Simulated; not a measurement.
# CdF2/Li2S: short-period superlattices, part 5 of 5

How do the layer thicknesses change the gap of CdF2/Li2S? The crystals are CdF2 fluorite(111) and Li2S fluorite(111), on a common net of side 3.96 Å (+2.0 % and -1.9 % against typed lattice constants near PBE's). Layer spacings come from each crystal relaxed along the normal on that net, and the joins take bond lengths estimated from both crystals. The stacks are then relaxed. The first steps treat the bulk crystals alone.

PBE DFT, plane waves, PAW files (the session's first sound run).

So far, gap on path (eV): step 3 (band edges, strain 0.0201, crystal CdF2 fluorite(111)) 2.88; step 5 (band edges, strain -0.0192, crystal Li2S fluorite(111)) 3.34; step 7 (band edges of the superlattice, atomic layers of each crystal 9×9) 0.831; step 10 (band edges of the superlattice, atomic layers of each crystal 6×12) 0.828.

**11. Minibands and complex bands along the stacking, atomic layers of each crystal 6×12**

This step: PBE DFT, plane waves, PAW files; complex bands by layer matching along the plane's normal.

The whole cell is now the period, so open channels are minibands and Im kz is the decay through the stack.

The input, input.yaml:

```yaml
crystal:
  lattice:
    - [3.96, 0.0, 0.0]
    - [-1.98, 3.429460599, 0.0]
    - [0.0, 0.0, 19.4294461829]
  atoms:
    - { symbol: F, position: [0.0, 0.0, 0.0105693818] }
    - { symbol: Cd, position: [0.3333333333, 0.6666666667, 0.0432121889] }
    - { symbol: F, position: [0.6666666667, 0.3333333333, 0.0774820503] }
    - { symbol: F, position: [0.3333333333, 0.6666666667, 0.1585990297] }
    - { symbol: Cd, position: [0.6666666667, 0.3333333333, 0.1928688912] }
    - { symbol: F, position: [0.0, 0.0, 0.2255116982] }
    - { symbol: Li, position: [0.6666666667, 0.3333333333, 0.3512150706] }
    - { symbol: S, position: [0.0, 0.0, 0.3791418016] }
    - { symbol: Li, position: [0.3333333333, 0.6666666667, 0.4188945381] }
    - { symbol: Li, position: [0.0, 0.0, 0.5004352731] }
    - { symbol: S, position: [0.3333333333, 0.6666666667, 0.5389152678] }
    - { symbol: Li, position: [0.6666666667, 0.3333333333, 0.5766625038] }
    - { symbol: Li, position: [0.3333333333, 0.6666666667, 0.6594185762] }
    - { symbol: S, position: [0.6666666667, 0.3333333333, 0.6971658122] }
    - { symbol: Li, position: [0.0, 0.0, 0.7356458069] }
    - { symbol: Li, position: [0.6666666667, 0.3333333333, 0.8171865419] }
    - { symbol: S, position: [0.0, 0.0, 0.8569392784] }
    - { symbol: Li, position: [0.3333333333, 0.6666666667, 0.8848660094] }
kpoints:
  mp_grid: { grid: [8, 8, 2] }
scf:
  occupations: { method: fixed }
  max_iter: 120
hamiltonian:
  xc: pbe
output:
  eigenvalues: true
  transmission:
    leads: [[0, 0]]
    kpoints: [[0.0, 0.0], [-0.0729, 0.1458]]
    e_range: [-1.5, 2.33]
    de: 0.05
```

Launch:

```console
> dft run input.yaml --threads 4 --pin off --max-ram 10240MiB --backend cpu --events-out ev --progress --plain --runs-dir out
```

Numbers of over 12 decimals in the logs are rounded to 6 here.

What it wrote:

```text
[...]
Crystal: 18 atoms, lattice volume = 263.865 Å³
Basis set: ecut = 420 eV, 5201 PW (Γ)
Bands: 76, of which v1, the nominal top of the filled ones, is band 58 counted from 1 (57 counted from 0)
Symmetry: 12 space group operations
[...]
k-points: 20 of 128
[...]
SCF iter   1: F=—  HF=-25004.222183 eV  |F-HF|=—  |Δ(HF+E_count)|=         —  Δρ=2.33e-3  dr2=2.05e-1  ethr=1.77e-3  ⟨swp⟩=5.0  Hψ=4888  notcnv=0  defer=315
[...]
SCF iter   9: F=-25004.163209 eV  HF=-25004.163209 eV  |F-HF|=5.28e-8  |Δ(HF+E_count)|=   6.27e-7  Δρ=2.81e-6  dr2=2.60e-8  ethr=8.62e-11  ⟨swp⟩=12.9  Hψ=7789  notcnv=0
SCF 1 converged in 9 iterations: F = -25004.163209 eV  dr2 = 2.60e-8
[...]
transmission: 24 of 48 steps passed
transmission: 48 of 48 steps passed
SCF converged after 9 iterations
Free energy (F): -25004.163209 eV
[...]
Internal energy: -25004.163209 eV  (E = F + TS)
E sigma→0 (E₀):  -25004.163209 eV
Fermi energy:    4.148203 eV
[...]
--- Band table (eV; the first three rows and the last of 20) ---
  k-point 0: bands = [... 54 lower, 3.9789, 4.1103, 4.1437, 4.1437, 4.9840, 6.1543, 9.0392, 9.6672, ... 14 higher]
  k-point 1: bands = [... 54 lower, 3.9789, 3.9789, 4.1437, 4.1437, 5.0968, 6.1056, 9.2471, 9.2579, ... 14 higher]
  k-point 2: bands = [... 54 lower, 3.7827, 3.8582, 4.0666, 4.1482, 5.3394, 6.3408, 9.3627, 9.7541, ... 14 higher]
  k-point 19: bands = [... 54 lower, 3.0182, 3.2075, 3.7085, 3.7592, 7.6728, 7.7296, 9.2120, 9.7069, ... 14 higher]
--- Transmission ---
  basis      : 121 plane waves across, 24 finite elements along
  points     : 2, as listed
[...]
channels       : 0.000000e0 a spin
[...]
slowest decay  : 0.1129 /Å at (0.0000, 0.0000)
```

The job ended after 13 s (4 threads of Intel Xeon Platinum 8488C (Sapphire Rapids), shared host; peak memory 0.96 GiB).

Numbers from this step:

- decay constant at the filling level, zone centre: 0.1129 Å⁻¹
- decay constant at the filling level, slowest listed point: 0.1129 Å⁻¹

Lower lead, k parallel (0, 0); values up to 0.9276 1/Å, a degenerate pair printed once or twice; energies at which all values exceed this have no row. The Im kz of the slowest decaying states by energy, zero at the highest filled level on the SCF mesh:

| energy (eV) | decay 1 (Å⁻¹) | decay 2 (Å⁻¹) |
| --- | --- | --- |
| -1.50 | 0.107 | - |
| -1.40 | 0.114 | - |
| -1.30 | 0.113 | - |
| -1.20 | 0.107 | - |
| -1.10 | 0.0927 | - |
| -1.00 | 0.0660 | 0.900 |
| -0.90 | 0.851 | - |
| -0.80 | 0.800 | - |
| -0.70 | 0.0458 | 0.738 |
| -0.60 | 0.0693 | 0.645 |
| -0.45 | 0.0750 | 0.572 |
| -0.35 | 0.0651 | 0.497 |
| -0.25 | 0.0333 | 0.555 |
| -0.15 | 0.504 | - |
| -0.05 | 0.574 | - |
| 0.00 | 0.0467 | 0.489 |
| 0.05 | 0.0681 | 0.647 |
| 0.15 | 0.0919 | 0.755 |
| 0.25 | 0.105 | 0.848 |
| 0.35 | 0.112 | - |
| 0.45 | 0.113 | 0.883 |
| 0.55 | 0.109 | 0.875 |
| 0.65 | 0.0987 | 0.874 |
| 0.75 | 0.0758 | 0.876 |
| 0.85 | 0.878 | - |
| 0.95 | 0.0128 | 0.880 |
| 1.05 | 0.0898 | 0.882 |
| 1.15 | 0.116 | 0.884 |
| 1.25 | 0.132 | 0.885 |
| 1.40 | 0.145 | 0.886 |
| 1.50 | 0.148 | 0.886 |
| 1.60 | 0.148 | 0.886 |
| 1.70 | 0.141 | 0.885 |
| 1.80 | 0.127 | 0.884 |
| 1.90 | 0.0918 | 0.882 |
| 2.00 | 0.881 | - |
| 2.10 | 0.123 | 0.879 |
| 2.20 | 0.159 | 0.876 |
| 2.30 | 0.182 | 0.873 |

Lower lead, k parallel (-0.0729, 0.1458); values up to 0.9276 1/Å, a degenerate pair printed once or twice; energies at which all values exceed this have no row. The Im kz of the slowest decaying states by energy, zero at the highest filled level on the SCF mesh:

| energy (eV) | decay 1 (Å⁻¹) | decay 2 (Å⁻¹) | decay 3 (Å⁻¹) |
| --- | --- | --- | --- |
| -1.50 | 0.140 | 0.750 | - |
| -1.35 | 0.150 | 0.725 | - |
| -1.25 | 0.146 | 0.703 | - |
| -1.10 | 0.117 | 0.626 | 0.695 |
| -1.00 | 0.534 | 0.706 | - |
| -0.85 | 0.174 | 0.260 | 0.738 |
| -0.70 | 0.0762 | 0.291 | 0.618 |
| -0.60 | 0.150 | 0.329 | 0.586 |
| -0.45 | 0.0367 | 0.342 | 0.550 |
| -0.30 | 0.115 | 0.473 | 0.517 |
| -0.20 | 0.0929 | 0.446 | 0.537 |
| -0.05 | 0.502 | 0.659 | - |
| 0.00 | 0.538 | 0.680 | - |
| 0.05 | 0.0765 | 0.566 | 0.698 |
| 0.20 | 0.138 | 0.624 | 0.739 |
| 0.35 | 0.163 | 0.666 | 0.767 |
| 0.45 | 0.173 | 0.689 | 0.781 |
| 0.60 | 0.179 | 0.720 | 0.797 |
| 0.75 | 0.178 | 0.746 | 0.810 |
| 0.85 | 0.172 | 0.762 | 0.816 |
| 1.00 | 0.152 | 0.785 | 0.823 |
| 1.10 | 0.123 | 0.799 | 0.826 |
| 1.25 | 0.0510 | 0.820 | 0.829 |
| 1.40 | 0.147 | 0.831 | 0.842 |
| 1.50 | 0.167 | 0.831 | 0.857 |
| 1.65 | 0.183 | 0.832 | 0.884 |
| 1.80 | 0.186 | 0.831 | 0.926 |
| 1.90 | 0.181 | 0.831 | - |
| 2.05 | 0.157 | 0.831 | - |
| 2.15 | 0.0942 | 0.831 | 0.924 |
| 2.30 | 0.165 | 0.835 | 0.878 |

At the listed wavevectors the last open channel is at +0.00 eV and the next at +0.85 eV on the grid. At +0.40 eV, the grid energy nearest the filling level (the middle of the gap on the SCF mesh), the slowest state at the listed wavevectors decays with κ = 0.113 Å⁻¹, its amplitude falling by e over 8.9 Å.

**12. Relaxing the interfaces, stack CdF2 9 / Li2S 3, atomic layers of each crystal 9×3**

This step: PBE DFT, plane waves, PAW files.

System of this step: CdF2 (9) / Li2S (3). The cell holds 12 atoms: 6 F, 3 Cd, 2 Li and 1 S. Its edges and angles: a = 3.960 Å, b = 3.960 Å, c = 12.751 Å, α = 98.9°, β = 81.1°, γ = 120.0°. Regions: 0: CdF2, 9 atoms (6 F and 3 Cd); 1: Li2S, 3 atoms (2 Li and 1 S). The structure's axis is c.

The stack is relaxed at a fixed cell, since the spacings at the joins were only estimated. The total length stays as laid.

The input, input.yaml:

```yaml
crystal:
  lattice:
    - [3.96, 0.0, 0.0]
    - [-1.98, 3.429460599, 0.0]
    - [1.98, -1.143153533, 12.5442467126]
  atoms:
    - { symbol: F, position: [0.0, 0.0, 0.0] }
    - { symbol: Cd, position: [0.3132379686, 0.6867620314, 0.0602860942] }
    - { symbol: F, position: [0.6264759372, 0.3735240628, 0.1205721884] }
    - { symbol: F, position: [0.2516317148, 0.7483682852, 0.2451048556] }
    - { symbol: Cd, position: [0.5648696834, 0.4351303166, 0.3053909498] }
    - { symbol: F, position: [-0.121892348, 0.121892348, 0.365677044] }
    - { symbol: F, position: [0.5032634296, 0.4967365704, 0.4902097111] }
    - { symbol: Cd, position: [-0.1834986018, 0.1834986018, 0.5504958053] }
    - { symbol: F, position: [0.1297393668, 0.8702606332, 0.6107818996] }
    - { symbol: Li, position: [-0.2461559723, 0.2461559723, 0.7384679169] }
    - { symbol: S, position: [0.0648740364, 0.9351259636, 0.8053778909] }
    - { symbol: Li, position: [0.375904045, 0.624095955, 0.872287865] }
kpoints:
  mp_grid: { grid: [8, 8, 2] }
scf:
  occupations: { method: fixed }
  max_iter: 120
hamiltonian:
  xc: pbe
output:
  eigenvalues: false
  forces: true
relax:
  f_tol: 0.02
  max_steps: 40
```

What it wrote:

```text
Warning: at least one further symmetry operation maps every atom of the structure, as the run holds it, onto an atom to within 2.17e-5 (fractional), and is not used: no operation is sought that the atoms, as the run holds them, miss by more than 2.00e-5, twice crystal.symmetry.tolerance (1.0e-5). The run uses 6 unitary operations. The run imposes no operation that its atoms and lattice do not hold. Figures that only  [...]
Warning: crystal.symmetry: narrowed to the stabiliser of the k-point mesh — unitary ops 6 → 2; excluded 4 operations that carry a point of the 8×8×2 mesh (shift [0, 0, 0]) off the mesh (the run samples exactly the mesh kpoints.mp_grid names, as under crystal.symmetry.detect: false, and its converged state has the mesh's symmetry, not the crystal's; ε∞, the Born charges and the force constants of a linear response (`dielectric:` by the response, `phonons.method: dfpt`) are averaged over those of the crystal's operations that the state keeps within a tolerance, where `mesh_tensors`, `unaveraged_element` or `gamma_mean_max_change_ev_ang2` stands beside them; [rest of the remark cut]
settings of this run that can trade accuracy for cost: output.eigenvalues: false. Do not mix this run's numbers with those of runs without the same settings; the input reference describes each key
Engine: dft, x86_64-unknown-linux-gnu
Pseudopotentials: kind: paw
Pseudopotential: F, paw, valence charge 7, recommended cutoff 420 eV (normal), F.paw
Pseudopotential: Cd, paw, valence charge 20, recommended cutoff 420 eV (normal), Cd.paw
Pseudopotential: Li, paw, valence charge 3, recommended cutoff 420 eV (normal), Li.paw
Pseudopotential: S, paw, valence charge 6, recommended cutoff 420 eV (normal), S.paw
Functional definition: PBE
  parameter kappa = 0.804
  parameter beta = 0.066725
  exchange = pbe_x(kappa = kappa, mu = beta*pi^2/3)
  correlation = pbe_c(beta = beta)
Crystal: 12 atoms, lattice volume = 170.359 Å³
Basis set: ecut = 420 eV, 3329 PW (Γ), exchange–correlation on 54×54×180 points (8 copies of the dense FFT grid, shifted against one another)
Bands: 69, of which v1, the nominal top of the filled ones, is band 57 counted from 1 (56 counted from 0)
Symmetry: 2 space group operations
k-points: 42 of 128 (time reversal used)
Non-local potential: F, projectors of the file, l = 0: 2, l = 1: 2, l = 2: 1
Non-local potential: Cd, projectors of the file, l = 0: 3, l = 1: 2, l = 2: 2, l = 3: 1
Non-local potential: Li, projectors of the file, l = 0: 3, l = 1: 2, l = 2: 1
Non-local potential: S, projectors of the file, l = 0: 2, l = 1: 2, l = 2: 2
PAW form: soft (Blöchl's): semilocal exchange-correlation on the pseudo side does not see the compensation charge
PAW one-centre angular grid: F, 110 points (default); XC on 64 Gauss nodes
PAW one-centre angular grid: Cd, 590 points (default); XC on 64 Gauss nodes
PAW one-centre angular grid: Li, 110 points (default); XC on 64 Gauss nodes
PAW one-centre angular grid: S, 110 points (default); XC on 64 Gauss nodes
Initial density: superposition of atomic densities (neutral atoms: chi_scale 0, normalization atom), corrected by the library's trained network
Initial wavefunctions: pseudopotential atomic-orbital guess
Functional: x = pbe(κ = 0.804, μ = 0.219515), c = pbe(β = 0.066725)
SCF iter   1: F=—  HF=-30928.346054 eV  |F-HF|=—  |Δ(HF+E_count)|=         —  Δρ=8.96e-3  dr2=8.05e-1  ethr=1.77e-3  ⟨swp⟩=5.0  Hψ=8625  notcnv=0  defer=419
preconditioner: auto → Resta (q_TF=auto, 2.552 Å⁻¹)  ε∞=4.7  [insulator: Δε(μ)=0.116 eV  Ē_g=13.762 eV  n_scr=52 (ndim 8)  ℏωp=26.4 eV  f_vac=0.111  ε∞_Penn≈4.7]
SCF iter   2: F=—  HF=-30928.193830 eV  |F-HF|=—  |Δ(HF+E_count)|=   1.52e-1  Δρ=3.29e-3  dr2=1.74e-1  ethr=7.06e-4  ⟨swp⟩=2.0  Hψ=3342  notcnv=0  defer=420
SCF iter   3: F=—  HF=-30928.150193 eV  |F-HF|=—  |Δ(HF+E_count)|=   4.36e-2  Δρ=2.32e-3  dr2=2.94e-2  ethr=1.53e-4  ⟨swp⟩=2.0  Hψ=3337  notcnv=0  defer=420
SCF iter   4: F=—  HF=-30928.144314 eV  |F-HF|=—  |Δ(HF+E_count)|=   5.88e-3  Δρ=1.91e-3  dr2=5.58e-3  ethr=2.58e-5  ⟨swp⟩=2.0  Hψ=4189  notcnv=0  defer=420
SCF iter   5: F=—  HF=-30928.142921 eV  |F-HF|=—  |Δ(HF+E_count)|=   1.39e-3  Δρ=7.36e-4  dr2=7.37e-4  ethr=4.90e-6  ⟨swp⟩=2.0  Hψ=4965  notcnv=0  defer=420
SCF iter   6: F=—  HF=-30928.142885 eV  |F-HF|=—  |Δ(HF+E_count)|=   3.63e-5  Δρ=4.17e-4  dr2=2.65e-4  ethr=6.46e-7  ⟨swp⟩=2.0  Hψ=4398  notcnv=0  defer=420
SCF iter   7: F=—  HF=-30928.142907 eV  |F-HF|=—  |Δ(HF+E_count)|=   2.26e-5  Δρ=3.39e-4  dr2=1.57e-4  ethr=2.32e-7  ⟨swp⟩=2.0  Hψ=4198  notcnv=0  defer=420
SCF iter   8: F=—  HF=-30928.142904 eV  |F-HF|=—  |Δ(HF+E_count)|=   3.71e-6  Δρ=2.72e-4  dr2=1.02e-4  ethr=1.38e-7  ⟨swp⟩=1.3  Hψ=2662  notcnv=0  defer=420
SCF iter   9: F=—  HF=-30928.142912 eV  |F-HF|=—  |Δ(HF+E_count)|=   7.82e-6  Δρ=2.74e-4  dr2=1.04e-4  ethr=8.95e-8  ⟨swp⟩=1.0  Hψ=2650  notcnv=0  defer=420
[...]
SCF iter 114: F=—  HF=-30928.142915 eV  |F-HF|=—  |Δ(HF+E_count)|=   3.20e-6  Δρ=2.70e-4  dr2=9.98e-5  ethr=7.40e-8  ⟨swp⟩=1.0  Hψ=2650  notcnv=0  defer=420
SCF iter 115: F=—  HF=-30928.142911 eV  |F-HF|=—  |Δ(HF+E_count)|=   3.71e-6  Δρ=2.58e-4  dr2=9.07e-5  ethr=7.40e-8  ⟨swp⟩=1.0  Hψ=2650  notcnv=0  defer=420
SCF iter 116: F=—  HF=-30928.142914 eV  |F-HF|=—  |Δ(HF+E_count)|=   2.69e-6  Δρ=2.67e-4  dr2=9.75e-5  ethr=7.40e-8  ⟨swp⟩=1.0  Hψ=2650  notcnv=0  defer=420
SCF iter 117: F=—  HF=-30928.142911 eV  |F-HF|=—  |Δ(HF+E_count)|=   3.13e-6  Δρ=2.56e-4  dr2=8.97e-5  ethr=7.40e-8  ⟨swp⟩=1.0  Hψ=2650  notcnv=0  defer=420
SCF iter 118: F=—  HF=-30928.142913 eV  |F-HF|=—  |Δ(HF+E_count)|=   2.15e-6  Δρ=2.64e-4  dr2=9.52e-5  ethr=7.40e-8  ⟨swp⟩=1.0  Hψ=5716  notcnv=0
SCF iter 119: F=—  HF=-30928.142912 eV  |F-HF|=—  |Δ(HF+E_count)|=   1.10e-6  Δρ=2.60e-4  dr2=9.27e-5  ethr=7.40e-8  ⟨swp⟩=1.0  Hψ=5716  notcnv=0
SCF iter 120: F=—  HF=-30928.142916 eV  |F-HF|=—  |Δ(HF+E_count)|=   4.00e-6  Δρ=2.73e-4  dr2=1.01e-4  ethr=7.40e-8  ⟨swp⟩=1.0  Hψ=5716  notcnv=0
Error: did not converge after 120 iterations: dr2 = 1.01e-4 (threshold 1.00e-5), under the density mixer `msr1`, which `scf.mixing.algorithm: auto` chose by the deck's other keys (type `scf.mixing.algorithm: msr1` to keep it); at k-index 0, counted from 0 in this SCF's own list of k-points, the highest band that the last eigensolve's fill by count filled, 6.711030 eV, and the lowest that it left empty, 6.711685 eV, l [...]
```

It took 46 s on 4 threads; peak memory 0.75 GiB.

Residual by cycle:

cycle, log10 residual and a bar from the least value:
```
        1       -0.1 ##############################
       12       -4.0 
       23       -4.0 
       33       -4.0 
       44       -4.0 
       55       -4.0 
       66       -4.0 
       77       -4.0 
       88       -4.0 
       98       -4.0 
      109       -4.0 
      120       -4.0
```

The run stopped without converging, so none of its numbers is a property of the system.

After 120 cycles the residual stands at 1.0e-4, against 9.3e-5 at cycle 61 and a least value of 8.4e-5. The cap of 120 cycles in the input ended the loop.

The program's message: “Error: did not converge after 120 iterations: dr2 = 1.01e-4 (threshold 1.00e-5), under the density mixer `msr1`, which `scf.mixing.algorithm: auto` chose by the deck's other keys (type `scf.mixing.alg …”

**13. What came out**

```
gap, 9+9 layers                                     : 0.831 eV
gap, 6+12 layers                                    : 0.828 eV
least decay at +0.40 eV, listed points, 9+9 layers  : 0.126 Å⁻¹
least decay at +0.40 eV, listed points, 6+12 layers : 0.113 Å⁻¹
```

What this shows: The gap is smallest for 6+12 layers and largest for 9+9, a spread of 0.0029 eV (0.828 to 0.831 eV). Both layers differ between these two. A semilocal functional narrows gaps.

[Logs are printed without paths, hosts, clocks, repeated set-up lines and the standing remarks that a program may print on its own settings, such as how far it seeks lower states.]

[Hosts, paths, dates, database ids (printed as entryN), source tags and the programs' standing remarks are cut or masked in the printed files.]
